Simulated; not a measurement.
**Random alloy of the polar orthorhombic (Pca2_1) HfO2 with Si on Hf sites line, x = 0.0312 (96 atoms): from LDA to hybrid functionals**

Aim: see how levels and forces of random alloy of the polar orthorhombic (Pca2_1) HfO2 with Si on Hf sites line, x = 0.0312 (96 atoms) change from semilocal to hybrid functionals, and at what cost.

Calculated with an electronic-structure code; Kohn-Sham DFT, PBE, PAW (set soft_2), plane waves.

## (1) Starting point

The cell holds 96 atoms: 31 Hf, 64 O and 1 Si. Its edges and angles: a = 10.517 Å, b = 10.078 Å, c = 10.138 Å, α = 90.0°, β = 90.0°, γ = 90.0°. It derives from HfO2 (polar orthorhombic (Pca2_1) HfO2 with Si on Hf sites) and SiO2, repeated 2×2×2. Polar orthorhombic (Pca2_1) HfO2 with Si on Hf sites: 96 atoms, 1 of 32 Hf sites given to Si at random, cell and internal coordinates interpolated linearly between the end members (Vegard's rule); not relaxed, displaced by a Gaussian of 0.02 Å. Lattice constants are starting values near those of PBE.

Before any run, some limits are plain. The host structure and its lattice constant were typed by rule, without a check against the phase diagram. The Brillouin zone is sampled at Γ only, in a cell whose shortest periodic width is 10 Å. The levels lack spin–orbit coupling, which is large for the heavy elements here.

## (2) Plane-wave single point

This run is the reference for what follows, at a cutoff of 420 eV.

File input.yaml:

```yaml
crystal:
  lattice:
    - [10.51713, 0.0, 0.0]
    - [0.0, 10.07808, 0.0]
    - [0.0, 0.0, 10.13795]
  atoms:
    - { symbol: Hf, position: [0.01859, 0.13129, 0.12896] }
    - { symbol: Hf, position: [0.48246, 0.36922, 0.37546] }
    - { symbol: Hf, position: [0.26882, 0.36599, 0.13063] }
    - { symbol: Hf, position: [0.23403, 0.1354, 0.37594] }
    - { symbol: O, position: [0.17939, 0.03024, 0.05524] }
    - { symbol: O, position: [0.31791, 0.46866, 0.30127] }
    - { symbol: O, position: [0.43008, 0.47016, 0.05083] }
    - { symbol: O, position: [0.07218, 0.03279, 0.30399] }
    - { symbol: O, position: [0.36521, 0.23064, 0.00426] }
    - { symbol: O, position: [0.13472, 0.26747, 0.25555] }
    - { symbol: O, position: [0.11218, 0.26721, 0.00314] }
    - { symbol: O, position: [0.38489, 0.23067, 0.25448] }
    - { symbol: Hf, position: [0.01338, 0.13297, 0.63327] }
    - { symbol: Hf, position: [0.48591, 0.36712, 0.87825] }
    - { symbol: Hf, position: [0.26408, 0.37086, 0.6301] }
    - { symbol: Hf, position: [0.23329, 0.13288, 0.88414] }
    - { symbol: O, position: [0.18023, 0.03222, 0.55359] }
    - { symbol: O, position: [0.31933, 0.46673, 0.80231] }
    - { symbol: O, position: [0.4296, 0.47016, 0.55466] }
    - { symbol: O, position: [0.07177, 0.03157, 0.80475] }
    - { symbol: O, position: [0.36207, 0.23449, 0.50551] }
    - { symbol: O, position: [0.13593, 0.26897, 0.75435] }
    - { symbol: O, position: [0.11565, 0.27102, 0.50881] }
    - { symbol: O, position: [0.38384, 0.22913, 0.7535] }
    - { symbol: Hf, position: [0.0158, 0.63424, 0.13062] }
    - { symbol: Hf, position: [0.48065, 0.86689, 0.38163] }
    - { symbol: Hf, position: [0.26594, 0.86901, 0.12956] }
    - { symbol: Hf, position: [0.23412, 0.63287, 0.38081] }
    - { symbol: O, position: [0.18038, 0.53124, 0.05168] }
    - { symbol: O, position: [0.32072, 0.96924, 0.30523] }
    - { symbol: O, position: [0.43228, 0.96937, 0.05226] }
    - { symbol: O, position: [0.06879, 0.53184, 0.30315] }
    - { symbol: O, position: [0.36285, 0.73209, 0.00328] }
    - { symbol: O, position: [0.13783, 0.76711, 0.25692] }
    - { symbol: O, position: [0.11427, 0.76918, 0.00234] }
    - { symbol: O, position: [0.38682, 0.73347, 0.25262] }
    - { symbol: Hf, position: [0.01499, 0.63256, 0.62729] }
    - { symbol: Si, position: [0.4851, 0.86918, 0.8783] }
    - { symbol: Hf, position: [0.26617, 0.8649, 0.62992] }
    - { symbol: Hf, position: [0.23143, 0.63473, 0.88081] }
    - { symbol: O, position: [0.17995, 0.52946, 0.55551] }
    - { symbol: O, position: [0.32374, 0.96531, 0.80544] }
    - { symbol: O, position: [0.4331, 0.96967, 0.55063] }
    - { symbol: O, position: [0.07164, 0.53064, 0.80181] }
    - { symbol: O, position: [0.36116, 0.73309, 0.50606] }
    - { symbol: O, position: [0.13531, 0.76903, 0.75224] }
    - { symbol: O, position: [0.11502, 0.76809, 0.50413] }
    - { symbol: O, position: [0.38631, 0.73372, 0.75598] }
    - { symbol: Hf, position: [0.51651, 0.13277, 0.13015] }
    - { symbol: Hf, position: [0.98568, 0.36796, 0.38135] }
    - { symbol: Hf, position: [0.76491, 0.36267, 0.13205] }
    - { symbol: Hf, position: [0.73866, 0.13338, 0.3798] }
    - { symbol: O, position: [0.67974, 0.03076, 0.05303] }
    - { symbol: O, position: [0.81787, 0.46797, 0.30103] }
    - { symbol: O, position: [0.93047, 0.46841, 0.05398] }
    - { symbol: O, position: [0.56967, 0.03296, 0.30342] }
    - { symbol: O, position: [0.86767, 0.22824, 0.00322] }
    - { symbol: O, position: [0.63821, 0.27302, 0.25401] }
    - { symbol: O, position: [0.61358, 0.26755, 0.00713] }
    - { symbol: O, position: [0.88595, 0.23335, 0.25387] }
    - { symbol: Hf, position: [0.51308, 0.13312, 0.63099] }
    - { symbol: Hf, position: [0.98696, 0.36728, 0.87878] }
    - { symbol: Hf, position: [0.76657, 0.36798, 0.63055] }
    - { symbol: Hf, position: [0.73436, 0.1348, 0.88073] }
    - { symbol: O, position: [0.68362, 0.0332, 0.5543] }
    - { symbol: O, position: [0.81691, 0.4702, 0.80383] }
    - { symbol: O, position: [0.93154, 0.47107, 0.55221] }
    - { symbol: O, position: [0.57157, 0.02988, 0.80686] }
    - { symbol: O, position: [0.86097, 0.22851, 0.50124] }
    - { symbol: O, position: [0.63481, 0.26578, 0.75836] }
    - { symbol: O, position: [0.61288, 0.26534, 0.5067] }
    - { symbol: O, position: [0.88538, 0.22955, 0.75623] }
    - { symbol: Hf, position: [0.51669, 0.63164, 0.13278] }
    - { symbol: Hf, position: [0.98475, 0.87071, 0.38099] }
    - { symbol: Hf, position: [0.76846, 0.86772, 0.12759] }
    - { symbol: Hf, position: [0.73916, 0.63142, 0.37961] }
    - { symbol: O, position: [0.67867, 0.5306, 0.05348] }
    - { symbol: O, position: [0.82038, 0.97031, 0.30654] }
    [... 12 atom lines left out ...]
    - { symbol: O, position: [0.93159, 0.97206, 0.5545] }
    - { symbol: O, position: [0.57168, 0.52926, 0.80129] }
    - { symbol: O, position: [0.86076, 0.73445, 0.504] }
    - { symbol: O, position: [0.63916, 0.76645, 0.75364] }
    - { symbol: O, position: [0.61368, 0.76983, 0.50462] }
    - { symbol: O, position: [0.8869, 0.73203, 0.75485] }
kpoints:
  mp_grid: { grid: [1, 1, 1] }
hamiltonian:
  xc: pbe
scf:
  occupations: { method: gaussian, width: 0.05 }
output:
  forces: true
  stress: true
  populations: true
  dos:
    method: { smearing: { sigma: 0.08 } }
    de: 0.1
    projected: { site_lists: { Hf: [Hf], O: [O], Si: [Si] } }
  eigenvalues: true
  write_density: true
  write_potential: true
  volumetric_format: npy
```

On the command line:

```bash
> dft run input.yaml --threads 4 --pin off --max-ram 8192MiB --backend cpu --events-out ev --progress --plain --runs-dir out
```

Numbers of over 12 decimals in the logs are rounded to 6 here.

What it wrote:

```text
Engine: dft, aarch64-unknown-linux-gnu
Pseudopotentials: kind: paw
Pseudopotential: Hf, paw, valence charge 26, recommended cutoff 420 eV (normal), Hf.paw
Pseudopotential: O, paw, valence charge 6, recommended cutoff 420 eV (normal), O.paw
Pseudopotential: Si, paw, valence charge 4, recommended cutoff 420 eV (normal), Si.paw
[... 5 lines on functional and potentials left out ...]
Crystal: 96 atoms, lattice volume = 1074.546 Å³
Basis set: ecut = 420 eV, 20999 PW (Γ), exchange–correlation on 144×144×144 points (8 copies of the dense FFT grid, shifted against one another)
Bands: 717, of which v1, the nominal top of the filled ones, is band 597 counted from 1 (596 counted from 0)
Symmetry: 1 space group operations
Space group: P1 (ITA 1), of the structure as read, at distance tolerance 1.0e-4 Å
k-points: 1
[... 7 lines on functional and potentials left out ...]
Initial density: superposition of atomic densities (neutral atoms: chi_scale 0, normalization atom), corrected by the library's trained network
Initial wavefunctions: pseudopotential atomic-orbital guess
Functional: x = pbe(κ = 0.804, μ = 0.219515), c = pbe(β = 0.066725)
SCF iter   1: F=—  HF=-524477.342543 eV  |F-HF|=—  |Δ(HF+E_count)|=         —  Δρ=4.53e-3  dr2=3.67e-1  ethr=1.77e-3  ⟨swp⟩=5.0  Hψ=2137  notcnv=0  defer=79
preconditioner: auto → Resta (q_TF=auto, 2.777 Å⁻¹)  ε∞=5.5  [insulator: Δε(μ)=2.903 eV  Ē_g=17.957 eV  σ=0.050 eV  W_gap=1.00  n_scr=400 (ndim 8)  ℏωp=38.1 eV  f_vac=0.043  D(μ)=0.00/eV (n_scr^D=0)  ε∞_Penn≈5.5]
SCF iter   2: F=—  HF=-524477.291334 eV  |F-HF|=—  |Δ(HF+E_count)|=   5.12e-2  Δρ=2.26e-3  dr2=7.49e-2  ethr=3.07e-5  ⟨swp⟩=2.0  Hψ=1018  notcnv=0  defer=103
SCF iter   3: F=—  HF=-524477.281577 eV  |F-HF|=—  |Δ(HF+E_count)|=   9.76e-3  Δρ=9.59e-4  dr2=1.68e-2  ethr=6.27e-6  ⟨swp⟩=2.0  Hψ=794  notcnv=0  defer=103
SCF iter   4: F=—  HF=-524477.278765 eV  |F-HF|=—  |Δ(HF+E_count)|=   2.81e-3  Δρ=3.08e-4  dr2=1.13e-3  ethr=1.41e-6  ⟨swp⟩=2.0  Hψ=1062  notcnv=0  defer=103
SCF iter   5: F=—  HF=-524477.278727 eV  |F-HF|=—  |Δ(HF+E_count)|=   3.74e-5  Δρ=1.85e-4  dr2=3.28e-4  ethr=9.48e-8  ⟨swp⟩=2.0  Hψ=1418  notcnv=0  defer=116
SCF iter   6: F=—  HF=-524477.278634 eV  |F-HF|=—  |Δ(HF+E_count)|=   9.38e-5  Δρ=5.18e-5  dr2=2.34e-5  ethr=2.75e-8  ⟨swp⟩=2.0  Hψ=1194  notcnv=0  defer=116
SCF iter   7: F=—  HF=-524477.280174 eV  |F-HF|=—  |Δ(HF+E_count)|=   1.54e-3  Δρ=2.72e-5  dr2=6.58e-6  ethr=1.96e-9  ⟨swp⟩=2.0  Hψ=1192  notcnv=0  defer=116
SCF iter   8: F=—  HF=-524477.280174 eV  |F-HF|=—  |Δ(HF+E_count)|=   3.00e-7  Δρ=8.62e-6  dr2=7.25e-7  ethr=5.51e-10  ⟨swp⟩=2.0  Hψ=1074  notcnv=0  defer=116
SCF iter   9: F=—  HF=-524477.280175 eV  |F-HF|=—  |Δ(HF+E_count)|=   4.35e-7  Δρ=4.06e-6  dr2=1.60e-7  ethr=6.07e-11  ⟨swp⟩=2.0  Hψ=1198  notcnv=0  defer=116
SCF iter  10: F=-524477.280175 eV  HF=-524477.280175 eV  |F-HF|=8.27e-9  |Δ(HF+E_count)|=   5.59e-9  Δρ=2.16e-6  dr2=4.19e-8  ethr=8.38e-12  ⟨swp⟩=15.0  Hψ=6125  notcnv=0
SCF 1 converged in 10 iterations: F = -524477.280175 eV  dr2 = 4.19e-8
  greatest PAW one-centre occupation: 0.999 electrons in one spin orbital (limit 2), on the Hf atom at site 72 (counted from 0), in its partial waves of l = 0
SCF converged after 10 iterations
Free energy (F): -524477.280175 eV
Harris-Foulkes:  -524477.280175 eV  (|F-HF|=8.27e-9)
Internal energy: -524477.280175 eV  (E = F + TS)
E sigma→0 (E₀):  -524477.280175 eV
Fermi energy:    15.941502 eV
--- Per-component energies (eV) ---
  E_band       = 641.865883
  E_kinetic    = 24342.270660
  E_local      = -187894.223996  (includes V_loc(G=0)·N_el)
  E_nonlocal   = -35436.157133
  E_hartree    = 86044.736586
  E_xc         = -14088.030947
  E_vxc        = -14339.638036  (∫ρ·V_xc dr)
  E_paw        = -225378.004988  (= ΣΔE_a)
  E_vpaw       = 41880.013456  (= ΣTr[D̂ρ^β])
  E_aug_tail   = 0.158663  (compensation charges beyond the density's cutoff)
  E_ewald      = -172068.029020
  E_smearing   = -0.000000  (= −TS)
  E_closure    = -0.000000  (closes the sum)
  Σ components = -524477.280175   (vs F -524477.280175, Δ=0.00e0)
--- Forces (eV/Å), atoms counted from 1 ---
  atom   1  Hf    -0.91083401     0.53298775    -0.00220274
  atom   2  Hf     0.45704869    -0.87278593     1.44222941
  atom   3  Hf    -0.37781865     0.51516887    -0.86723298
  atom   4  Hf     0.40558388    -0.19759493     1.46731937
  atom   5  O     -0.03892929     0.38890684     0.06027511
  atom   6  O      0.05353334    -0.01765642     0.19483920
  atom   7  O     -0.16028715    -0.45798962     0.33492530
  atom   8  O     -0.37461453    -0.19118761    -0.14849110
  atom   9  O     -0.20748200     0.17656048     0.28775371
  atom  10  O      0.09291519     0.32154223    -0.37657789
  atom  11  O      0.56579938    -0.18122164     0.47246557
  atom  12  O     -0.04043017     0.19626062    -0.13212771
  atom  13  Hf     0.91227855     0.14983356    -0.65294719
  atom  14  Hf    -0.38337631     0.03559297    -0.19348130
[...]
atom  95  O     -0.34064106    -0.22269054     0.19247395
  atom  96  O      0.15106618    -0.00359369    -0.04545290
  max |Σ_I F_I| component: 6.37e-5 eV/Å
--- Stress (GPa, compression-positive) ---
        3.879257       0.165910      -0.019416
        0.165910       3.719775       0.682255
       -0.019416       0.682255       4.365862
  P = ⅓ Tr σ = 3.9883 GPa (39.883 kbar)
--- Band table (eV) ---
  k-point 0: bands = ["-46.0999", "-46.0812", "-46.0690", "-46.0631", [... 701 levels ...], "22.9170", "22.9469", "22.9709", "22.9952", "23.0204", "23.0820", "23.1208", "23.1519", "23.2000", "23.2496", "23.2847", "23.3249"]
--- Löwdin populations: 96 sites ---
  site symbol       q [e]
     0     Hf     24.5591
     1     Hf     24.5671
     2     Hf     24.5620
[...]
95      O      6.6783
  spilling = 0.002567 (of n_electrons = 1194.000000)
```

It took 51 s on 4 threads of Arm Neoverse V1, shared host; peak memory 2.1 GiB.

The column dr2 measures how far the density is from self-consistency, as an energy; F and HF (Harris–Foulkes) agree once it is small.

The run gave:

```
free energy                                      : -524477.2802 eV
free energy per atom                             : -5463.3050 eV/atom
SCF cycles                                       : 10
pressure                                         : 3.988 GPa
r.m.s. force component                           : 0.5657 eV/Å
longest force                                    : 3.101 eV/Å
Fermi energy                                     : 15.94 eV
gap (highest filled to lowest empty level) : 2.568 eV
spilling of the projection                       : 0.002567
```

The r.m.s. force component of 0.57 eV/Å and the pressure of 4.0 GPa set the scale for the differences below.

[end of part 1 of 3]

[Logs are printed without paths, hosts, clocks, repeated set-up lines and the standing remarks that a program may print on its own settings, such as how far it seeks lower states.]

[Hosts, paths, dates, database ids (printed as entryN), source tags and the programs' standing remarks are cut or masked in the printed files.]
